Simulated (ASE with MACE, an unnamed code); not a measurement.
# Site preference of Ag in place of Cu in Σ13 (320)[001] symmetric tilt boundary in Cu with 13 % Al, 10 of 10 solute atoms at the boundaries (76 atoms), part 4 of 4

At which site of Σ13 (320)[001] symmetric tilt boundary in Cu with 13 % Al, 10 of 10 solute atoms at the boundaries (76 atoms) does Ag in place of Cu cost least, and what about the site decides it?

unnamed code; Kohn-Sham DFT, PBE, PAW (set soft_2), plane waves.

So far. Step 11 (Ag on a site of Cu, site Cu9): The relaxation converged after 5 steps, 0.225 eV below its start, with a largest force component of 0.013 eV/Å.

### 12. Ag on a site of Cu, site Cu72

The site has 11 bonded neighbours (Al2Cu9) at 2.56 Å on average, in the upper grain. 

File input.yaml:

```yaml
crystal:
  lattice:
    - [7.36996, 0.0, 0.0]
    - [1.84249, 6.64319, 0.0]
    - [0.0, 0.0, 19.8096]
  atoms:
    [... atom lines 1 to 68 left out ...]
    - { symbol: Cu, position: [0.74824, 0.0096, 0.73331] }
    - { symbol: Cu, position: [0.84323, 0.63937, 0.69901] }
    - { symbol: Cu, position: [0.93989, 0.23563, 0.68497] }
    - { symbol: Ag, position: [0.52919, 0.8582, 0.65497] }
    - { symbol: Cu, position: [0.63711, 0.47304, 0.62849] }
    - { symbol: Cu, position: [0.70359, 0.08112, 0.60521] }
    - { symbol: Al, position: [0.80286, 0.72398, 0.57017] }
    [... atom lines 76 to 76 left out ...]
kpoints:
  mp_grid: { grid: [2, 2, 1] }
hamiltonian:
  xc: pbe
scf:
  occupations: { method: fermi_dirac, width: 0.1 }
output:
  forces: true
  eigenvalues: true
relax:
  f_tol: 0.05
  max_steps: 90
```

Command:

```sh
dft run input.yaml --threads 6 --pin off --max-ram 102400MiB --backend cuda --events-out ev --progress --plain --runs-dir out
```

Numbers of over 12 decimals in the logs are rounded to 6 here.

The log of the run:

```text
[...]
GPU FFT provider: cuFFT
GPU libraries: cuBLAS 13.8.2, cuFFT 12.4.0, cuSOLVER 12.3.4
Crystal: 76 atoms, lattice volume = 969.879 Å³
Basis set: ecut = 420 eV, 18961 PW (Γ), exchange–correlation on 100×96×270 points (8 copies of the dense FFT grid, shifted against one another)
Bands: 771, of which v1, the nominal top of the filled ones, is band 642 counted from 1 (641 counted from 0)
Symmetry: 1 space group operations
[...]
k-points: 4
[...]
GPU buffer pool allocated for 324000 grid points (all kernels)
[...]
SCF iter   1: F=—  HF=-443602.070324 eV  |F-HF|=—  |Δ(HF+E_count)|=         —  Δρ=3.91e-3  dr2=1.07e0  ethr=1.77e-3  ⟨swp⟩=5.0  Hψ=10807  notcnv=0  defer=247
[...]
SCF iter   7: F=—  HF=-443602.033772 eV  |F-HF|=—  |Δ(HF+E_count)|=   1.60e-5  Δρ=6.11e-5  dr2=9.12e-5  ethr=2.24e-8  ⟨swp⟩=2.0  Hψ=5277  notcnv=0  defer=314
SCF iter   8: F=-443602.033749 eV  HF=-443602.033766 eV  |F-HF|=1.68e-5  |Δ(HF+E_count)|=   5.92e-6  Δρ=2.03e-5  dr2=1.78e-5  ethr=4.87e-9  ⟨swp⟩=8.2  Hψ=13354  notcnv=0
SCF 1 converged in 8 iterations: F = -443602.033749 eV  dr2 = 1.78e-5
[...]
relax step   1: F+E_penalty+E_count = -443602.03374919 eV  Δ(F+E_penalty+E_count) = +0.000e0 eV  max|allowed force component| = 6.415e-1 eV/Å  Δτ_max = 0.0000 Å  (8 SCF iters, dr2 threshold 6.25e-5 eV, accepted)
[...]
relax step   2: F+E_penalty+E_count = -443602.20549417 eV  Δ(F+E_penalty+E_count) = -1.717e-1 eV  max|allowed force component| = 3.105e-1 eV/Å  Δτ_max = 0.0547 Å  (6 SCF iters, dr2 threshold 2.57e-5 eV, accepted)
[...]
relax step   3: F+E_penalty+E_count = -443602.27566943 eV  Δ(F+E_penalty+E_count) = -7.018e-2 eV  max|allowed force component| = 7.467e-2 eV/Å  Δτ_max = 0.0585 Å  (9 SCF iters, dr2 threshold 6.03e-6 eV, accepted)
[...]
relax step   4: F+E_penalty+E_count = -443602.26205246 eV  Δ(F+E_penalty+E_count) = +1.362e-2 eV  max|allowed force component| = 1.614e-1 eV/Å  Δτ_max = 0.2000 Å  (11 SCF iters, rejected (line search))
[...]
relax step   5: F+E_penalty+E_count = -443602.28941891 eV  Δ(F+E_penalty+E_count) = -1.375e-2 eV  max|allowed force component| = 1.375e-2 eV/Å  Δτ_max = 0.0964 Å  (11 SCF iters, accepted)
SCF converged after 11 iterations
Free energy (F): -443602.289419 eV
[...]
Internal energy: -443601.731867 eV  (E = F + TS)
E sigma→0 (E₀):  -443602.010643 eV
Entropy (-TS):   -0.557552 eV (-7.336 meV/atom)
Fermi energy:    14.901976 eV
[...]
Σ components = -443602.289419   (vs F -443602.289419, Δ=0.00e0)
--- Forces (eV/Å), atoms counted from 1 ---
  atom   1  Cu    -0.00003144     0.00080774    -0.00020193
  atom   2  Cu    -0.00025271    -0.00013096    -0.00029727
  atom   3  Cu     0.00054593    -0.00226347     0.00015096
  atom   4  Cu    -0.00094146     0.00004052     0.00019095
[...]
atom  76  Al    -0.01117967    -0.01375249     0.00292025
  max |Σ_I F_I| component: 8.27e-5 eV/Å
--- Band table (eV) ---
[...]
--- Relaxed structure (5 steps of the walk, 4 accepted, 0 SCFs on fresh bases) ---
  F+E_penalty+E_count = -443602.28941891 eV   max|allowed force component| = 1.375e-2 eV/Å
  atoms:
    - { symbol: Cu, position: [0.187448, 0.249915, 0.00103451] }
    - { symbol: Cu, position: [0.291577, 0.834988, 0.000893741] }
    - { symbol: Cu, position: [0.388830, 0.448920, 0.059338] }
    - { symbol: Cu, position: [0.486073, 0.060652, 0.064596] }
[...]
- { symbol: Al, position: [0.907380, 0.287022, 0.560572] }
```

Wall time 21 s (1 × NVIDIA H100 80GB HBM3 with 6 threads of AMD EPYC 7R13 (Zen 3), shared host); peak memory 1.6 GiB; 45 s of CPU time.

That memory is the host's; the program planned 18.7 GiB on the GPU.

The relaxation converged after 5 steps, 0.256 eV below its start, with a largest force component of 0.014 eV/Å.

### 13. Ag on a site of Cu, site Cu70

The site has 12 bonded neighbours (Al2Cu10) at 2.60 Å on average, in the upper grain. 

Input and log are left out; they have the form of those shown for this kind of step.

Run time: 20 s. Hardware: 1 × NVIDIA H100 80GB HBM3 with 6 threads of AMD EPYC 7R13 (Zen 3), shared host; peak memory 1.6 GiB.

That memory is the host's; the program planned 18.7 GiB on the GPU.

The relaxation converged after 5 steps, 0.222 eV below its start, with a largest force component of 0.018 eV/Å.

The surroundings of the Ag atom, after relaxation, nearest first, numbered as they follow in the input and with coordinates relative to it.

```tsv
atom	x	y	z	distance (Å)	bonds
Ag70	0.00	0.00	0.00	0.00	12
Al35	1.82	-1.26	-1.32	2.58	12
Cu65	-0.07	-0.61	2.52	2.59	12
Cu69	-0.06	2.49	0.79	2.62	12
Cu72	-2.02	1.44	-0.88	2.63	11
Cu73	-1.91	-1.17	-1.39	2.64	12
Cu29	1.83	0.94	1.69	2.66	12
Al75	-0.19	0.53	-2.61	2.67	12
Cu34	1.88	1.48	-1.27	2.70	13
Cu30	1.80	-1.67	1.16	2.71	12
Cu67	-1.95	0.92	1.67	2.73	12
Cu68	-1.93	-1.63	1.11	2.76	12
Cu71	-0.07	-2.76	-0.26	2.78	12
```

The column of bonds counts only the pairs Cu-Cu within 3.12 Å, Cu-Al within 3.12 Å, Cu-Ag within 3.12 Å, Al-Al within 3.12 Å, Al-Ag within 3.12 Å; other neighbours, such as metal atoms beside each other in a compound, aren't counted, and periodic images can show an atom twice.

The largest move is 0.15 Å, by Cu34.

### 14. The sites compared

All these cells hold the same atoms, so their energies can be compared with no chemical potential.

```tsv
site	neighbours	mean distance (Å)	atoms within 6 Å	region	distance to the other part (Å; 6 means 6 or more)	energy over the best site (eV)	before relaxation (eV)	gain on relaxing (eV)
Cu62	AlCu10	2.62	75	upper grain	2.7	0.00	0.00	0.23
Cu42	AlCu11	2.62	75	lower grain	2.5	0.12	0.12	0.23
Cu50	Cu12	2.59	75	lower grain	6.0	0.21	0.19	0.21
Cu9	Cu12	2.58	73	lower grain	5.1	0.25	0.25	0.23
Cu70	Al2Cu10	2.60	70	upper grain	4.4	0.30	0.29	0.22
Cu72	Al2Cu9	2.56	72	upper grain	3.2	0.35	0.38	0.26
Cu3	Cu10	2.51	69	lower grain	2.3	0.37	0.52	0.38
Cu46	AlCu11	2.59	75	lower grain	4.8	0.38	0.38	0.22
Cu33	AlCu11	2.57	69	upper grain	4.2	0.39	0.38	0.22
```

Neighbours are those of the relaxed host within 3.18 Å (Cu-Cu), 3.18 Å (Cu-Al); other pairs aren't counted.

### 15. What came out

The cheapest site is Cu62 (11 neighbours, AlCu10, in the upper grain); the dearest, Cu33 (12 neighbours, AlCu11, in the upper grain), costs 0.39 eV more. Over 9 sites the energy shows no clear trend with the distance to the other part. Sites with the same first shell differ by up to 0.26 eV, from their geometry, farther neighbours or both. Relaxation gains 0.21 to 0.38 eV and leaves the best site the same.

Caveats: Defects are neutral and interact with their images. Only 9 of the 66 Cu sites were tried; unless symmetry makes the others alike to these, a cheaper one may exist. The stress is far from hydrostatic: its diagonal is -1.2, -3.4, 1.4 GPa, compression counted positive. The host structure and its lattice constant were typed by rule, without a check against the phase diagram.

The DFT runs together took 3.4 min of wall time.

[Logs are printed without paths, hosts, clocks, repeated set-up lines and the standing remarks that a program may print on its own settings, such as how far it seeks lower states.]

[Hosts, paths, dates, database ids (printed as entryN), source tags and the programs' standing remarks are cut or masked in the printed files.]
